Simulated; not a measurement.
**What other settings do to the phonons of NbIn2 (built on the sites of a database entry of NbB2)**

Aim: a phonon run on NbIn2 (built on the sites of a database entry of NbB2) at the usual settings, then tests of other inputs against it.

Main program and level: unnamed code; DFT PBEsol, scalar-relativistic, plane waves, PAW.

The structure was built from a prototype and need not be the compound's stable phase.

## 1. Set-up

It takes space group P6/mmm (No. 191, hexagonal). Conventional cell: a = 4.891 Å, b = 4.891 Å, c = 2.896 Å, α = 90.00°, β = 90.00°, γ = 120.00°. Nearest to Nb lie 2 Nb at 2.90 Å and 12 In at 3.17 Å. Nearest to In lie 5 In at 2.82 to 2.90 Å and 6 Nb at 3.17 Å. Farther neighbours are not listed.

## 2. Linear response at the zone centre

The cell comes from relaxations at this level that are not shown. The zone centre comes first: it holds the modes that light can see, as far as symmetry allows. No field response is asked, since the mesh shows no gap.

input.yaml reads:

```yaml
crystal:
  lattice:
    - [4.8907978244, -3.9047e-06, 0.0]
    - [-2.4453955306, 4.235557113, 0.0]
    - [0.0, 0.0, 2.8959646942]
  atoms:
    - { symbol: Nb, position: [0.0, 0.0, 0.0] }
    - { symbol: In, position: [0.3333333333, 0.6666666667, 0.5] }
    - { symbol: In, position: [0.6666666667, 0.3333333333, 0.5] }
kpoints:
  mp_grid: { grid: [12, 12, 16] }
hamiltonian:
  xc: pbesol
scf:
  occupations: { method: methfessel_paxton, width: 0.2 }
output:
  eigenvalues: true
phonons:
  method: dfpt
```

Launch:

```sh
$ dft run input.yaml --threads 8 --pin off --max-ram 14336MiB --backend cpu --events-out ev --progress --plain --runs-dir out
```

Numbers of over 12 decimals in the logs are rounded to 6 here.

The log of the run:

```text
Engine: dft, aarch64-unknown-linux-gnu
Pseudopotentials: kind: paw
Pseudopotential: Nb, paw, valence charge 13, recommended cutoff 420 eV (normal), Nb.paw
Pseudopotential: In, paw, valence charge 13, recommended cutoff 420 eV (normal), In.paw
Functional definition: PBEsol
  exchange = pbesol_x
  correlation = pbesol_c
Crystal: 3 atoms, lattice volume = 59.991 Å³
Basis set: ecut = 420 eV, 1143 PW (Γ), exchange–correlation on 72×72×40 points (8 copies of the dense FFT grid, shifted against one another)
Bands: 24, of which v1, the nominal top of the filled ones, is band 20 counted from 1 (19 counted from 0)
Symmetry: 24 space group operations
k-points: 632 of 2304 (irreducible under 2 space group operations, time reversal used)
Non-local potential: Nb, projectors of the file, l = 0: 3, l = 1: 2, l = 2: 2, l = 3: 1
Non-local potential: In, projectors of the file, l = 0: 2, l = 1: 2, l = 2: 2, l = 3: 2
PAW form: soft (Blöchl's): semilocal exchange-correlation on the pseudo side does not see the compensation charge
PAW frozen core: Nb, regenerated for the run's functional, and the local potential with it (the file was generated under x = pbe(κ = 0.804, μ = 0.219515), c = pbe(β = 0.066725))
PAW frozen core: In, regenerated for the run's functional, and the local potential with it (the file was generated under x = pbe(κ = 0.804, μ = 0.219515), c = pbe(β = 0.066725))
PAW one-centre angular grid: Nb, 590 points (default); XC on 64 Gauss nodes
PAW one-centre angular grid: In, 590 points (default); XC on 64 Gauss nodes
Initial density: superposition of atomic densities (neutral atoms: chi_scale 0, normalization atom), corrected by the library's trained network
Initial wavefunctions: pseudopotential atomic-orbital guess
Functional: x = pbesol(κ = 0.804, μ = 0.123457), c = pbesol(β = 0.046)
SCF iter   1: F=—  HF=-15545.706172 eV  |F-HF|=—  |Δ(HF+E_count)|=         —  Δρ=6.97e-3  dr2=2.75e-2  ethr=1.77e-3  ⟨swp⟩=5.5  Hψ=68454  notcnv=0
preconditioner: auto → none  [metal: Δε(μ)=0.039 eV  Ē_g=12.864 eV  σ=0.200 eV  W_gap=0.16  n_scr=8 (ndim 8)  ℏωp=26.7 eV  f_vac=0.000  D(μ)=1.48/eV (n_scr^D=6)  sad-step TF]
SCF iter   2: F=—  HF=-15545.699305 eV  |F-HF|=—  |Δ(HF+E_count)|=   6.87e-3  S|Δr|=    0.00e0  Δρ=3.49e-3  dr2=1.15e-2  ethr=7.06e-5  ⟨swp⟩=1.3  Hψ=21823  notcnv=0
SCF iter   3: F=—  HF=-15545.696253 eV  |F-HF|=—  |Δ(HF+E_count)|=   3.05e-3  S|Δr|=    0.00e0  Δρ=6.30e-4  dr2=5.05e-4  ethr=2.96e-5  ⟨swp⟩=2.4  Hψ=22468  notcnv=0
SCF iter   4: F=—  HF=-15545.696138 eV  |F-HF|=—  |Δ(HF+E_count)|=   1.15e-4  S|Δr|=    0.00e0  Δρ=1.11e-4  dr2=4.53e-6  ethr=1.29e-6  ⟨swp⟩=2.6  Hψ=25419  notcnv=0
SCF iter   5: F=—  HF=-15545.696136 eV  |F-HF|=—  |Δ(HF+E_count)|=   1.30e-6  S|Δr|=    0.00e0  Δρ=2.49e-5  dr2=3.31e-7  ethr=1.16e-8  ⟨swp⟩=2.0  Hψ=25144  notcnv=0
SCF iter   6: F=—  HF=-15545.696136 eV  |F-HF|=—  |Δ(HF+E_count)|=   4.96e-7  S|Δr|=    0.00e0  Δρ=4.31e-6  dr2=7.50e-9  ethr=8.49e-10  ⟨swp⟩=2.3  Hψ=27196  notcnv=0
SCF iter   7: F=—  HF=-15545.696136 eV  |F-HF|=—  |Δ(HF+E_count)|=   2.26e-9  S|Δr|=    0.00e0  Δρ=4.51e-7  dr2=6.16e-11  ethr=1.92e-11  ⟨swp⟩=2.0  Hψ=18703  notcnv=0
SCF iter   8: F=-15545.696136 eV  HF=-15545.696136 eV  |F-HF|=0.00e0  |Δ(HF+E_count)|=  9.09e-12  S|Δr|=    0.00e0  Δρ=4.47e-8  dr2=4.52e-13  ethr=1.00e-12  ⟨swp⟩=5.4  Hψ=65187  notcnv=0
SCF 1 converged in 8 iterations: F = -15545.696136 eV  dr2 = 4.52e-13
  greatest PAW one-centre occupation: 0.997 electrons in one spin orbital (limit 2), on the Nb atom at site 0 (counted from 0), in its partial waves of l = 0
DFPT response loops at Γ: preconditioner auto → Kerker (q_TF=auto, 2.539 Å⁻¹) (partly filled bands, converged f_vac=0.000); β = 1.00, the filter's whole step (`scf.mixing.beta` (0.50) is not read by the response loops under this deck's `scf.mixing.preconditioner`; to damp them name `kerker` or `kerker_dos`, under which they read `scf.mixing.beta`, and type it under 1.00, their step now; both keys bind the ground state too); Broyden in place of MSR1
SCF converged after 8 iterations
Stability not checked: this state was not tested for a lower state beside it, because cold or Methfessel-Paxton smearing, or corrected tetrahedra, fill the levels in a way that the test cannot read (fill_not_monotonic; see scf.lower_state_search)
Free energy (F): -15545.696136 eV
Harris-Foulkes:  -15545.696136 eV  (|F-HF|=0.00e0)
Internal energy: -15545.701043 eV  (E = F + TS)
E sigma→0 (E₀):  -15545.697363 eV
Entropy (-TS):   0.004907 eV (1.636 meV/atom)
Fermi energy:    14.754546 eV
Step filling:    the computed levels leave a gap of 0.0000 eV = 0.0 smearing widths at the electron count; against every level under it full and every level over it empty, smearing changes F+E_penalty+E_count by +0.999 meV and its σ→0 estimate by -0.228 meV
--- Per-component energies (eV) ---
  E_band       = -46.663480
  E_kinetic    = 882.913164
  E_local      = -2581.944417  (includes V_loc(G=0)·N_el)
  E_nonlocal   = 858.364738
  E_hartree    = 961.274350
  E_xc         = -602.441305
  E_vxc        = -413.774942  (∫ρ·V_xc dr)
  E_paw        = -11186.142571  (= ΣΔE_a)
  E_vpaw       = -714.770793  (= ΣTr[D̂ρ^β])
  E_aug_tail   = 0.000056  (compensation charges beyond the density's cutoff)
  E_ewald      = -3878.385572
  E_core_change = 0.660514  (= ΣΔE_core)
  E_smearing   = 0.004907  (= −TS)
  E_closure    = -0.000000  (closes the sum)
  Σ components = -15545.696136   (vs F -15545.696136, Δ=0.00e0)
--- Band table (eV; the first three rows and the last of 632) ---
  k-point 0: bands = [... 16 lower, 11.4284, 12.6712, 12.7232, 16.0123, 16.0123, 17.2102, 17.2102, 19.0185]
  k-point 1: bands = [... 16 lower, 11.5094, 12.7283, 12.8606, 15.7415, 15.7415, 17.4721, 17.4721, 18.9999]
  k-point 2: bands = [... 16 lower, 11.7487, 12.9019, 13.2473, 15.2159, 15.2159, 17.9900, 17.9900, 18.9336]
  k-point 631: bands = [... 16 lower, 11.5921, 12.6188, 13.2705, 15.5746, 15.8251, 16.0839, 17.0708, 17.1867]
--- Phonons (Γ-DFPT): 4 representative perturbations + reference, on 632 of 2304 k-points (Σ response iterations 12) ---
  k mesh reduced under 2 symmetry operations, with k and −k counted as one. Each operation leaves every solved perturbation unchanged. A smaller set is not used because it would not reduce the number of displacements times k-points to solve
  ASR residual: 1.112e-4 → 0.000e0 eV/Å²; symmetrization residual: 4.058e-4 eV/Å²
  ASR residual per site (eV/Å²): 1.11e-4 1.78e-5 1.78e-5
  Γ frequencies (cm⁻¹): 0.00 0.00 0.00 42.03 106.70 110.67 110.67 172.75 172.75
  non-analytic LO–TO correction: not included (Born effective charges unavailable; polar crystals: no LO–TO splitting at Γ)
```

Elapsed: 52 s, on 8 threads of Arm Neoverse V2, shared host; peak memory 3.1 GiB; 6.1 min of CPU time.

In the SCF lines HF is the Harris–Foulkes energy and dr2 the Hartree energy of the density residual, in eV; the loop may stop once dr2 is under the threshold and the program's other checks hold. Hψ counts applications of the Hamiltonian.

Numbers from this step:

```yaml
volume_per_atom: 20.00 Å³
gap_on_the_k_mesh: 0 eV
sum_rule_residual_before_enforcement: 1.11e-4 eV/Å²
point_group: 6/mmm
highest_optical_mode_at_the_zone_centre_no_lo_to_term: 172.8 cm⁻¹
lowest_optical_zone_centre_mode: 42.03 cm⁻¹
```

Patterns of degenerate modes are one choice out of their space. Modes at Γ, with each element's share of the kinetic energy:

| mode | frequency (cm⁻¹) | symmetry | Nb % | In % |
| --- | --- | --- | --- | --- |
| 1 | 0.0 | acoustic | 29 | 71 |
| 2 | 0.0 | acoustic | 29 | 71 |
| 3 | 0.0 | acoustic | 29 | 71 |
| 4 | 42.0 | B1g | 0 | 100 |
| 5 | 106.7 | A2u | 71 | 29 |
| 6 | 110.7 | E1u | 71 | 29 |
| 7 | 110.7 | E1u | 71 | 29 |
| 8 | 172.8 | E2g | 0 | 100 |
| 9 | 172.8 | E2g | 0 | 100 |

Displacements in mode 4 (42.0 cm⁻¹), the largest set to 1:
```
Nb1  0.00  0.00  0.00
In2  0.00  0.00  1.00
In3  0.00  0.00 -1.00
```

Displacements in mode 8 (172.8 cm⁻¹), the largest set to 1:
```
Nb1  0.00  0.00  0.00
In2  0.65  1.00  0.00
In3 -0.65 -1.00  0.00
```

Before it was imposed, the acoustic sum rule was missed by 1.1e-4 eV/Å². Small misses are needed for a sound result but don't prove that mesh and cutoff are converged. The lowest optical mode is real, 42.0 cm⁻¹.

## 3. Response at finite wavevector

Stability and thermal properties need the whole zone. Linear response on a 3×3×4 q mesh gives force constants as far as a supercell of that size would.

Edit input.yaml of step 2 so:

```diff
@@ -19 +19,9 @@
   method: dfpt
+  qmesh: [3, 3, 4]
+  temperatures: { t_max: 1000, t_step: 50 }
+  qpath:
+    path:
+      - [[0.0, 0.0, 0.0], [0.5, 0.0, 0.0], [0.33333333, 0.33333333, 0.0], [0.0, 0.0, 0.0], [0.0, 0.0, 0.5], [0.5, 0.0, 0.5], [0.33333333, 0.33333333, 0.5], [0.0, 0.0, 0.5]]
+      - [[0.5, 0.0, 0.5], [0.5, 0.0, 0.0]]
+      - [[0.33333333, 0.33333333, 0.5], [0.33333333, 0.33333333, 0.0]]
+    npoints: 10
```

The log of the run:

```text
[...]
Crystal: 3 atoms, lattice volume = 59.991 Å³
Basis set: ecut = 420 eV, 1143 PW (Γ), exchange–correlation on 72×72×40 points (8 copies of the dense FFT grid, shifted against one another)
Bands: 24, of which v1, the nominal top of the filled ones, is band 20 counted from 1 (19 counted from 0)
[... 1 set-up line as in the run before ...]
k-points: 171 of 2304
[...]
SCF iter   1: F=—  HF=-15545.706167 eV  |F-HF|=—  |Δ(HF+E_count)|=         —  Δρ=6.97e-3  dr2=2.76e-2  ethr=1.77e-3  ⟨swp⟩=5.5  Hψ=18491  notcnv=0
[...]
SCF iter   8: F=-15545.696136 eV  HF=-15545.696136 eV  |F-HF|=3.64e-12  |Δ(HF+E_count)|=  1.27e-11  S|Δr|=    0.00e0  Δρ=4.38e-8  dr2=4.10e-13  ethr=1.00e-12  ⟨swp⟩=5.3  Hψ=16921  notcnv=0
SCF 1 converged in 8 iterations: F = -15545.696136 eV  dr2 = 4.10e-13
[...]
phonons: the bands overlap, so this run is a metal and interpolates without the dipole-dipole term. If the crystal is really an insulator or semiconductor, its LO-TO splitting is missing
NSCF: frozen V_eff on 171 k-points
[...]
DFPT response loops at q = (0, 0, 0) (fractional): preconditioner auto → Kerker (q_TF=auto, 2.539 Å⁻¹) (partly filled bands, converged f_vac=0.000); β = 1.00, the filter's whole step (`scf.mixing.beta` (0.50) is not read by the response loops under this deck's `scf.mixing.preconditioner`; to damp them name `kerker` or `kerker_dos`, under which they read `scf.mixing.beta`, and type it under 1.00, their step now; both keys bind the ground state too); Broyden in place of MSR1
[...]
SCF converged after 8 iterations
[...]
Free energy (F): -15545.696136 eV
[...]
Internal energy: -15545.701043 eV  (E = F + TS)
E sigma→0 (E₀):  -15545.697363 eV
Entropy (-TS):   0.004907 eV (1.636 meV/atom)
Fermi energy:    14.754546 eV
[...]
--- Band table (eV; the first three rows and the last of 171) ---
  k-point 0: bands = [... 16 lower, 11.4284, 12.6712, 12.7232, 16.0123, 16.0123, 17.2102, 17.2102, 19.0185]
  k-point 1: bands = [... 16 lower, 11.5094, 12.7283, 12.8606, 15.7415, 15.7415, 17.4721, 17.4721, 18.9999]
  k-point 2: bands = [... 16 lower, 11.7487, 12.9019, 13.2473, 15.2159, 15.2159, 17.9900, 17.9900, 18.9336]
  k-point 170: bands = [... 16 lower, 12.1963, 12.1963, 13.6606, 15.3884, 16.2145, 16.2145, 16.3469, 16.3469]
--- Phonons (Γ-DFPT): 4 representative perturbations + reference (Σ response iterations 12) ---
  ASR residual: 2.854e-5 → 0.000e0 eV/Å²; symmetrization residual: 3.139e-5 eV/Å²
  ASR residual per site (eV/Å²): 2.85e-5 2.17e-5 2.17e-5
  Γ frequencies (cm⁻¹): 0.00 0.00 0.00 42.03 106.70 110.67 110.67 172.75 172.75
--- Phonons (arbitrary-q DFPT): 9 irreducible q on the 3×3×4 mesh ---
  q = [0.0000, 0.0000, 0.0000] (star 1, of the zone-centre solve; hermiticity 8.91e-6, symmetrization 1.92e-6): -0.00 -0.00 0.00 42.03 106.70 110.67 110.67 172.75 172.75
  q = [0.0000, 0.0000, 0.2500] (star 2, 4 solved perturbations in 2976 linear systems a pass and spin channel, the states on 1184 of 2304 k-point pairs; hermiticity 7.28e-6, symmetrization 1.91e-6): 58.57 58.57 110.97 121.89 121.89 129.06 155.75 165.80 165.80
[...]
sum rule: each row above includes the acoustic sum rule's correction from the zone centre's row sums; it moved no ω² by more than (0.29 cm⁻¹)²
  mesh force constants: q→R imaginary residual 0.00e0; ASR residual 2.854e-5 → 0.000e0 eV/Å²; symmetrization residual 8.882e-15 eV/Å²
  interpolated dispersion: 93 rows × 9 modes
  density of states and harmonic sums: on the 15×15×24 q-mesh, interpolated from the force constants of a 3×3×4 supercell (no non-analytic term)
  largest difference from the sums on the solved wave vectors: F 1.69e-2 eV, S 2.40e-5 and C_V 7.13e-6 eV/K
  zero-point energy: 0.067467 eV/cell   skipped modes (ω ≤ 0): 3   left out of the sums: 6.17e-5 of the cell's modes: C_V's classical limit lies that fraction below 3 k_B per atom; for a crystal, a wire or a layer, F and S can be off by more, and a phonons.interpolated_qmesh denser along its periods is the remedy for the sampling
```

Wall time 12 min (8 threads); peak memory 8.2 GiB.

This step gave:

- sum-rule residual before enforcement: 2.85e-5 eV/Å²
- lowest frequency on the path: 0 cm⁻¹
- highest frequency on the path or at a solved wavevector: 195.9 cm⁻¹
- mean frequency: 120.9 cm⁻¹
- Debye temperature (second moment): 239 K
- logarithmic mean frequency: 110.4 cm⁻¹
- lowest mode on the q mesh (acoustic modes at Γ apart): 18.74 cm⁻¹
- zero-point energy per atom: 22.49 meV
- heat capacity at 300 K: 24.17 J/(mol atoms K)
- vibrational entropy at 300 K: 41.19 J/(mol atoms K)

Frequencies (cm⁻¹) solved at each irreducible wavevector; negative means imaginary. Frequencies by wavevector, by row:

| q in reciprocal lattice units | star | mode 1 | mode 2 | mode 3 | mode 4 | mode 5 | mode 6 | mode 7 | mode 8 | mode 9 |
| --- | --- | --- | --- | --- | --- | --- | --- | --- | --- | --- |
| 0 0 0 | 1 | 0 | 0 | 0 | 42 | 106.7 | 110.7 | 110.7 | 172.8 | 172.8 |
| 0 0 0.25 | 2 | 58.6 | 58.6 | 111 | 121.9 | 121.9 | 129.1 | 155.8 | 165.8 | 165.8 |
| 0 0 -0.5 | 1 | 70.1 | 70.1 | 119.6 | 154.8 | 157 | 157 | 164.6 | 164.6 | 180.8 |
| 0 0.3333 0 | 6 | 40.4 | 43.6 | 51.3 | 80.2 | 95.5 | 109.4 | 112.9 | 167.7 | 183.2 |
| 0 0.3333 0.25 | 12 | 51.2 | 88.4 | 96.4 | 110 | 119.7 | 147.4 | 149.8 | 170.1 | 177.1 |
| 0 0.3333 -0.5 | 6 | 50.1 | 87.8 | 132.1 | 132.2 | 139.8 | 163.3 | 164.2 | 171 | 191.9 |
| 0.3333 0.3333 0 | 2 | 18.7 | 51.4 | 51.4 | 107.9 | 112.8 | 112.8 | 148.3 | 148.3 | 177.1 |
| 0.3333 0.3333 0.25 | 4 | 30.7 | 107.9 | 107.9 | 125.8 | 125.8 | 147.7 | 152.4 | 152.4 | 182.9 |
| 0.3333 0.3333 -0.5 | 2 | 36.2 | 128 | 128 | 128.9 | 132.9 | 132.9 | 184.1 | 184.1 | 186.9 |

Symmetry leaves 9 wavevectors to solve. The lowest mode among them, the acoustic zeros apart, lies at q = (0.333, 0.333, 0) and is real, 18.7 cm⁻¹.

## 4. Test: SCF threshold 1e-05 eV

The change under test: SCF threshold 1e-05 eV. Left out, the threshold of a response run is 1e-10 eV or tighter, since second derivatives need a tighter ground state than energies do; the typed value is looser. Against the base run the input also has a 2×2×2 q mesh and a cap on SCF iterations.

Edit input.yaml of step 3 so:

```diff
@@ -15,2 +15,4 @@
   occupations: { method: methfessel_paxton, width: 0.2 }
+  max_iter: 50
+  convergence: { dr2_threshold: 1.0e-05 }
 output:
@@ -19,3 +21,3 @@
   method: dfpt
-  qmesh: [3, 3, 4]
+  qmesh: [2, 2, 2]
   temperatures: { t_max: 1000, t_step: 50 }
```

The log of the run:

```text
[...]
Crystal: 3 atoms, lattice volume = 59.991 Å³
Basis set: ecut = 420 eV, 1143 PW (Γ), exchange–correlation on 72×72×40 points (8 copies of the dense FFT grid, shifted against one another)
Bands: 24, of which v1, the nominal top of the filled ones, is band 20 counted from 1 (19 counted from 0)
[... 1 set-up line as in the run before ...]
k-points: 171 of 2304
[...]
SCF iter   1: F=—  HF=-15545.706167 eV  |F-HF|=—  |Δ(HF+E_count)|=         —  Δρ=6.97e-3  dr2=2.76e-2  ethr=1.77e-3  ⟨swp⟩=5.5  Hψ=18491  notcnv=0
[...]
SCF iter   5: F=-15545.696136 eV  HF=-15545.696136 eV  |F-HF|=2.12e-7  |Δ(HF+E_count)|=   1.76e-6  S|Δr|=    0.00e0  Δρ=2.46e-5  dr2=3.23e-7  ethr=1.17e-8  ⟨swp⟩=11.0  Hψ=35108  notcnv=0
SCF 1 converged in 5 iterations: F = -15545.696136 eV  dr2 = 3.23e-7
[...]
SCF converged after 5 iterations
[...]
Free energy (F): -15545.696136 eV
[...]
Internal energy: -15545.701041 eV  (E = F + TS)
E sigma→0 (E₀):  -15545.697362 eV
Entropy (-TS):   0.004905 eV (1.635 meV/atom)
Fermi energy:    14.754729 eV
[...]
--- Band table (eV; the first three rows and the last of 171) ---
  k-point 0: bands = [... 16 lower, 11.4285, 12.6712, 12.7233, 16.0123, 16.0123, 17.2104, 17.2104, 19.0188]
  k-point 1: bands = [... 16 lower, 11.5095, 12.7283, 12.8607, 15.7415, 15.7415, 17.4723, 17.4723, 19.0002]
  k-point 2: bands = [... 16 lower, 11.7487, 12.9018, 13.2474, 15.2160, 15.2160, 17.9901, 17.9901, 18.9339]
  k-point 170: bands = [... 16 lower, 12.1963, 12.1963, 13.6606, 15.3886, 16.2145, 16.2145, 16.3472, 16.3472]
[...]
ASR residual: 3.370e-2 → 0.000e0 eV/Å²; symmetrization residual: 2.717e-7 eV/Å²
  ASR residual per site (eV/Å²): 3.37e-2 1.69e-2 1.69e-2
  Γ frequencies (cm⁻¹): 0.00 0.00 0.00 42.03 106.70 110.67 110.67 172.74 172.74
--- Phonons (arbitrary-q DFPT): 4 irreducible q on the 2×2×2 mesh ---
[...]
interpolated dispersion: 93 rows × 9 modes
[...]
zero-point energy: 0.066437 eV/cell   skipped modes (ω ≤ 0): 10, of them read as no rigid motion or as one in doubt: 7 (9.588e-3 modes/cell left out, lowest -10.08 cm⁻¹)   left out of the sums: 1.12e-3 of the cell's modes: C_V's classical limit lies that fraction below 3 k_B per atom; for a crystal, a wire or a layer, F and S can be off by more, and a phonons.interpolated_qmesh denser along its periods is the remedy for the sampling
```

The job ended after 3.2 min (8 threads; peak memory 2.8 GiB).

Numbers from this step:

```
sum-rule residual before enforcement                    : 0.03370 eV/Å²
lowest frequency on the path                            : -10.51 cm⁻¹
highest frequency on the path or at a solved wavevector : 196.2 cm⁻¹
highest optical mode at the zone centre (no LO-TO term) : 172.7 cm⁻¹
lowest mode on the q mesh (acoustic modes at Γ apart)   : 42.03 cm⁻¹
```

Frequencies (cm⁻¹) solved at each irreducible wavevector; negative means imaginary. Frequencies by wavevector, by row:

| q in reciprocal lattice units | star | mode 1 | mode 2 | mode 3 | mode 4 | mode 5 | mode 6 | mode 7 | mode 8 | mode 9 |
| --- | --- | --- | --- | --- | --- | --- | --- | --- | --- | --- |
| 0 0 0 | 1 | 0 | 0 | 0 | 42 | 106.7 | 110.7 | 110.7 | 172.7 | 172.7 |
| 0 0 -0.5 | 1 | 70.1 | 70.1 | 119.6 | 154.8 | 157 | 157 | 164.6 | 164.6 | 180.8 |
| 0 -0.5 0 | 3 | 44.5 | 55.6 | 56.7 | 59.7 | 101.8 | 109.9 | 135.3 | 159.9 | 185.7 |
| 0 -0.5 -0.5 | 3 | 43.1 | 104.6 | 118.9 | 119.8 | 131.5 | 166.5 | 166.8 | 172.4 | 196.2 |

Patterns of degenerate modes are one choice out of their space. The modes at Γ (shares of kinetic energy by element, %):

| mode | frequency (cm⁻¹) | symmetry | Nb % | In % |
| --- | --- | --- | --- | --- |
| 1 | 0.0 | acoustic | 29 | 71 |
| 2 | 0.0 | acoustic | 29 | 71 |
| 3 | 0.0 | acoustic | 29 | 71 |
| 4 | 42.0 | B1g | 0 | 100 |
| 5 | 106.7 | A2u | 71 | 29 |
| 6 | 110.7 | E1u | 71 | 29 |
| 7 | 110.7 | E1u | 71 | 29 |
| 8 | 172.7 | E2g | 0 | 100 |
| 9 | 172.7 | E2g | 0 | 100 |

With SCF threshold 1e-05 eV the modes at Γ move by less than 0.1 cm⁻¹.

## 5. Summary of results

```
highest optical mode at the zone centre (no LO-TO term), base                   : 173 cm⁻¹
lowest optical zone-centre mode, base                                           : 42.0 cm⁻¹
highest optical mode at the zone centre (no LO-TO term), SCF threshold 1e-05 eV : 173 cm⁻¹
lowest optical zone-centre mode, SCF threshold 1e-05 eV                         : 42.0 cm⁻¹
```

With SCF threshold 1e-05 eV the modes at Γ move by less than 0.1 cm⁻¹. With no gap, or one that is small against the smearing, the frequencies hang on the k mesh and the smearing, most of all near Kohn anomalies. The phonon runs are without spin polarisation, although the cell has an odd electron count. A phonon run warned that its eigensolver left some bands unconverged in a pass. The starting cell was built on a prototype and not taken from a measurement, so the phase need not exist. These are harmonic frequencies at zero temperature: anharmonic shifts, linewidths and thermal expansion are left out.

[Logs are printed without paths, hosts, clocks, repeated set-up lines and the standing remarks that a program may print on its own settings, such as how far it seeks lower states.]

[Hosts, paths, dates, database ids (printed as entryN), source tags and the programs' standing remarks are cut or masked in the printed files.]
